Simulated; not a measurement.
# Barriers and T(E) in SiC/AlN/HfN, part 2 of 7

Aim: where the metal's Fermi level sits in the semiconductor's gap in SiC/AlN/HfN, and what the stack passes. The semiconductor is SiC zinc blende(111), undoped, with its far face capped by hydrogen, and the metal is HfN rock salt(111), with AlN wurtzite(0001) between them (whole bilayers). After relaxation the nearest pair at the metal is Hf–Al at 3.00 Å, at a slant. The common net has a side of 3.097 Å, which strains the semiconductor by +0.0 %, the layer between by -1.1 % and the metal by -3.3 %, against typed lattice constants near PBE's. The first steps treat the bulk crystals alone.

PBE DFT, plane waves, PAW files (the session's first sound run).

So far. Step 2 (Layer spacing of the electrode, electrode SiC zinc …): Little changed from the start: no atom moved by 0.005 Å and no cell edge by 0.1 %.

## (3) The strained electrode, electrode HfN rock salt(111)

System of this step: HfN. The structure is trigonal, space group R-3m (No. 166). The conventional cell has a = 3.097 Å, b = 3.097 Å, c = 8.028 Å, α = 90.00°, β = 90.00°, γ = 120.00°. Hf has 6 N at 2.23 Å nearest. N has 6 Hf at 2.23 Å nearest. Farther neighbours and most contacts between anions are not listed.

The electrode is held to the junction's net and relaxed along the normal; its spacing is used for the ideal lead layers.

File input.yaml:

```yaml
crystal:
  lattice:
    - [3.097, 0.0, 0.0]
    - [-1.5485, 2.6820806755, 0.0]
    - [0.0, 0.0, 8.0282744557]
  atoms:
    - { symbol: Hf, position: [0.0, 0.0, 0.0] }
    - { symbol: "N", position: [0.3333333333, 0.6666666667, 0.1666666667] }
    - { symbol: Hf, position: [0.6666666667, 0.3333333333, 0.3333333333] }
    - { symbol: "N", position: [0.0, 0.0, 0.5] }
    - { symbol: Hf, position: [0.3333333333, 0.6666666667, 0.6666666667] }
    - { symbol: "N", position: [0.6666666667, 0.3333333333, 0.8333333333] }
kpoints:
  mp_grid: { grid: [12, 12, 4] }
scf:
  occupations: { method: fermi_dirac, width: 0.1 }
  max_iter: 150
hamiltonian:
  xc: pbe
relax:
  f_tol: 0.01
  max_steps: 40
  cell: { fix: [a, b, angles] }
```

On the command line:

```sh
$ dft run input.yaml --threads 4 --pin off --max-ram 16384MiB --backend cpu --events-out ev --progress --plain --runs-dir out
```

Numbers of over 12 decimals in the logs are rounded to 6 here.

The log of the run:

```text
[...]
Crystal: 6 atoms, lattice volume = 66.686 Å³
Basis set: ecut = 420 eV, 1299 PW (Γ), exchange–correlation on 48×48×108 points (8 copies of the dense FFT grid, shifted against one another)
Bands: 56, of which v1, the nominal top of the filled ones, is band 47 counted from 1 (46 counted from 0)
Symmetry: 36 space group operations
[...]
k-points: 69 of 576
[...]
SCF iter   1: F=—  HF=-48325.797666 eV  |F-HF|=—  |Δ(HF+E_count)|=         —  Δρ=5.16e-3  dr2=2.01e-2  ethr=1.77e-3  ⟨swp⟩=5.1  Hψ=11733  notcnv=0  defer=5
[...]
SCF iter   7: F=-48325.792300 eV  HF=-48325.792300 eV  |F-HF|=5.92e-9  |Δ(HF+E_count)|=   2.79e-8  Δρ=3.99e-6  dr2=1.21e-8  ethr=1.08e-10  ⟨swp⟩=5.1  Hψ=15595  notcnv=0
SCF 1 converged in 7 iterations: F = -48325.792300 eV  dr2 = 1.21e-8
[...]
relax step   1: F+E_penalty+E_count = -48325.79229958 eV  Δ(F+E_penalty+E_count) = +0.000e0 eV  max|allowed force component| = 2.977e-27 eV/Å  Δτ_max = 0.0000 Å  P = +16.844 GPa  Ω = 66.686 Å³  fix = [a, b, alpha, beta, gamma]  reactions: a +21.735, b +21.735 GPa  (7 SCF iters, dr2 threshold 1.00e-7 eV, accepted)
Crystal: 6 atoms, lattice volume = 68.250 Å³
Basis set: ecut = 420 eV, 1359 PW (Γ), exchange–correlation on 48×48×108 points (8 copies of the dense FFT grid, shifted against one another)
[...]
SCF iter   7: F=-48325.799801 eV  HF=-48325.799801 eV  |F-HF|=5.33e-8  |Δ(HF+E_count)|=   3.40e-7  Δρ=1.02e-5  dr2=5.78e-8  ethr=6.45e-10  ⟨swp⟩=4.6  Hψ=14280  notcnv=0
SCF 2 converged in 7 iterations: F = -48325.799801 eV  dr2 = 5.78e-8
relax step   2: F+E_penalty+E_count = -48325.79980139 eV  Δ(F+E_penalty+E_count) = -7.502e-3 eV  max|allowed force component| = 5.684e-27 eV/Å  Δτ_max = 0.0000 Å  P = +9.545 GPa  Ω = 68.250 Å³  energy of the carried Pulay correction = -5.210e-3 eV  fix = [a, b, alpha, beta, gamma]  reactions: a +16.473, b +16.473 GPa  (7 SCF iters, dr2 threshold 6.00e-7 eV, accepted)
Crystal: 6 atoms, lattice volume = 67.657 Å³
Basis set: ecut = 420 eV, 1335 PW (Γ), exchange–correlation on 48×48×108 points (8 copies of the dense FFT grid, shifted against one another)
[...]
SCF iter   6: F=-48325.809966 eV  HF=-48325.809966 eV  |F-HF|=1.20e-7  |Δ(HF+E_count)|=   5.09e-7  Δρ=1.18e-5  dr2=8.18e-8  ethr=6.45e-10  ⟨swp⟩=4.5  Hψ=14143  notcnv=0
SCF 3 converged in 6 iterations: F = -48325.809966 eV  dr2 = 8.18e-8
relax step   3: F+E_penalty+E_count = -48325.80996604 eV  Δ(F+E_penalty+E_count) = -1.016e-2 eV  max|allowed force component| = 1.907e-27 eV/Å  Δτ_max = 0.0000 Å  P = +12.201 GPa  Ω = 67.657 Å³  energy of the carried Pulay correction = -3.250e-3 eV  fix = [a, b, alpha, beta, gamma]  reactions: a +18.355, b +18.355 GPa  (6 SCF iters, dr2 threshold 6.00e-7 eV, accepted)
[...]
relax step   4: F+E_penalty+E_count = -48325.81001915 eV  Δ(F+E_penalty+E_count) = -5.311e-5 eV  max|allowed force component| = 2.464e-27 eV/Å  Δτ_max = 0.0000 Å  P = +12.268 GPa  Ω = 67.643 Å³  energy of the carried Pulay correction = -3.202e-3 eV  fix = [a, b, alpha, beta, gamma]  reactions: a +18.403, b +18.403 GPa  (4 SCF iters, dr2 threshold 2.80e-8 eV, accepted)
[...]
relax step   5: F+E_penalty+E_count = -48325.81375346 eV  Δ(F+E_penalty+E_count) = -3.734e-3 eV  max|allowed force component| = 2.622e-28 eV/Å  Δτ_max = 0.0000 Å  P = +12.330 GPa  Ω = 67.643 Å³  fix = [a, b, alpha, beta, gamma]  reactions: a +18.434, b +18.434 GPa  stress off target by 1.21e-1 GPa on what of the cell is left free  SCF on the basis re-selected at this cell (its energy is not comparable with the rows above)  (7 SCF iters)
[...]
relax step   6: F+E_penalty+E_count = -48325.81370677 eV  Δ(F+E_penalty+E_count) = +4.670e-5 eV  max|allowed force component| = 1.888e-28 eV/Å  Δτ_max = 0.0000 Å  P = +12.254 GPa  Ω = 67.660 Å³  energy of the carried Pulay correction = -5.307e-5 eV  fix = [a, b, alpha, beta, gamma]  reactions: a +18.380, b +18.380 GPa  (4 SCF iters, dr2 threshold 3.66e-8 eV, accepted)
[...]
SCF iter   4: F=-48325.813769 eV  HF=-48325.813769 eV  |F-HF|=7.28e-12  |Δ(HF+E_count)|=  7.28e-12  Δρ=2.70e-7  dr2=5.01e-11  ethr=1.00e-12  ⟨swp⟩=4.4  Hψ=18769  notcnv=0
SCF 7 converged in 4 iterations: F = -48325.813769 eV  dr2 = 5.01e-11
relax step   7: F+E_penalty+E_count = -48325.81376941 eV  Δ(F+E_penalty+E_count) = -6.264e-5 eV  max|allowed force component| = 8.631e-29 eV/Å  Δτ_max = 0.0000 Å  P = +12.254 GPa  Ω = 67.660 Å³  fix = [a, b, alpha, beta, gamma]  reactions: a +18.380, b +18.380 GPa  stress off target by 3.09e-3 GPa on what of the cell is left free  SCF on the basis re-selected at this cell (its energy is not comparable with the rows above)  (4 SCF iters)
[...]
SCF converged after 4 iterations
Free energy (F): -48325.813769 eV
[...]
Internal energy: -48325.761831 eV  (E = F + TS)
E sigma→0 (E₀):  -48325.787800 eV
Entropy (-TS):   -0.051939 eV (-8.656 meV/atom)
Fermi energy:    24.371793 eV
[...]
--- Stress (GPa, compression-positive) ---
       18.379762      -0.000000       0.000000
       -0.000000      18.379762      -0.000000
        0.000000      -0.000000       0.003092
  P = ⅓ Tr σ = 12.2542 GPa (122.542 kbar)
--- Relaxed structure (5 steps of the walk, 5 accepted, 2 SCFs on fresh bases) ---
[...]
cell:  # Å, volume = 67.6596 Å³
    - [3.097000, 0, 0]
    - [-1.548500, 2.682081, 0]
    - [0, 0, 8.145470]
  atoms:
    - { symbol: Hf, position: [0, 0, 0] }
    - { symbol: N, position: [0.333333, 0.666667, 0.166667] }
    - { symbol: Hf, position: [0.666667, 0.333333, 0.333333] }
    - { symbol: N, position: [0, 0, 0.5] }
    - { symbol: Hf, position: [0.333333, 0.666667, 0.666667] }
    - { symbol: N, position: [0.666667, 0.333333, 0.833333] }
```

Elapsed: 23 s, on 4 threads of Arm Neoverse V1, shared host; peak memory 0.55 GiB.

This run has no spin polarisation although its electron count is odd.

Relaxation path:

```
step  energy less that of the first step (eV)  largest force component (eV/Å)  pressure (GPa)  volume (Å³)
   1                                   0.0000                          0.0000           16.84        66.69
   2                                  -0.0075                          0.0000            9.55        68.25
   3                                  -0.0177                          0.0000           12.20        67.66
   4                                  -0.0177                          0.0000           12.27        67.64
  5*                                  -0.0215                          0.0000           12.33        67.64
   6                                  -0.0214                          0.0000           12.25        67.66
  7*                                  -0.0215                          0.0000           12.25        67.66
```

Relaxation steps marked * repeat the geometry before them on a plane-wave basis chosen anew for their cell, so energy and pressure can jump there.

Forces are held to the 36 operations that the run works with; a distortion that breaks them can't arise in this run.

```
conventional cell, symmetrised  before  after  change
                         a (Å)   3.097  3.097  -0.0 %
                         b (Å)   3.097  3.097  -0.0 %
                         c (Å)   8.028  8.145  +1.5 %
              volume (Å³/atom)   11.11  11.28  +1.5 %
```

The relaxed structure:

```xyz
6
Lattice="3.0970 0.0000 0.0000 -1.5485 2.6821 0.0000 0.0000 0.0000 8.1455" Properties=species:S:1:pos:R:3 pbc="T T T"
Hf    0.0000    0.0000    0.0000
N     0.0000    1.7881    1.3576
Hf    1.5485    0.8940    2.7152
N     0.0000    0.0000    4.0727
Hf    0.0000    1.7881    5.4303
N     1.5485    0.8940    6.7879
```

This step gave:

```yaml
free_energy: -48325.8138 eV
fermi_energy: 24.37 eV
pressure: 12.25 GPa
```

(Part 2 of 7 ends here.)

[Logs are printed without paths, hosts, clocks, repeated set-up lines and the standing remarks that a program may print on its own settings, such as how far it seeks lower states.]

[Hosts, paths, dates, database ids (printed as entryN), source tags and the programs' standing remarks are cut or masked in the printed files.]
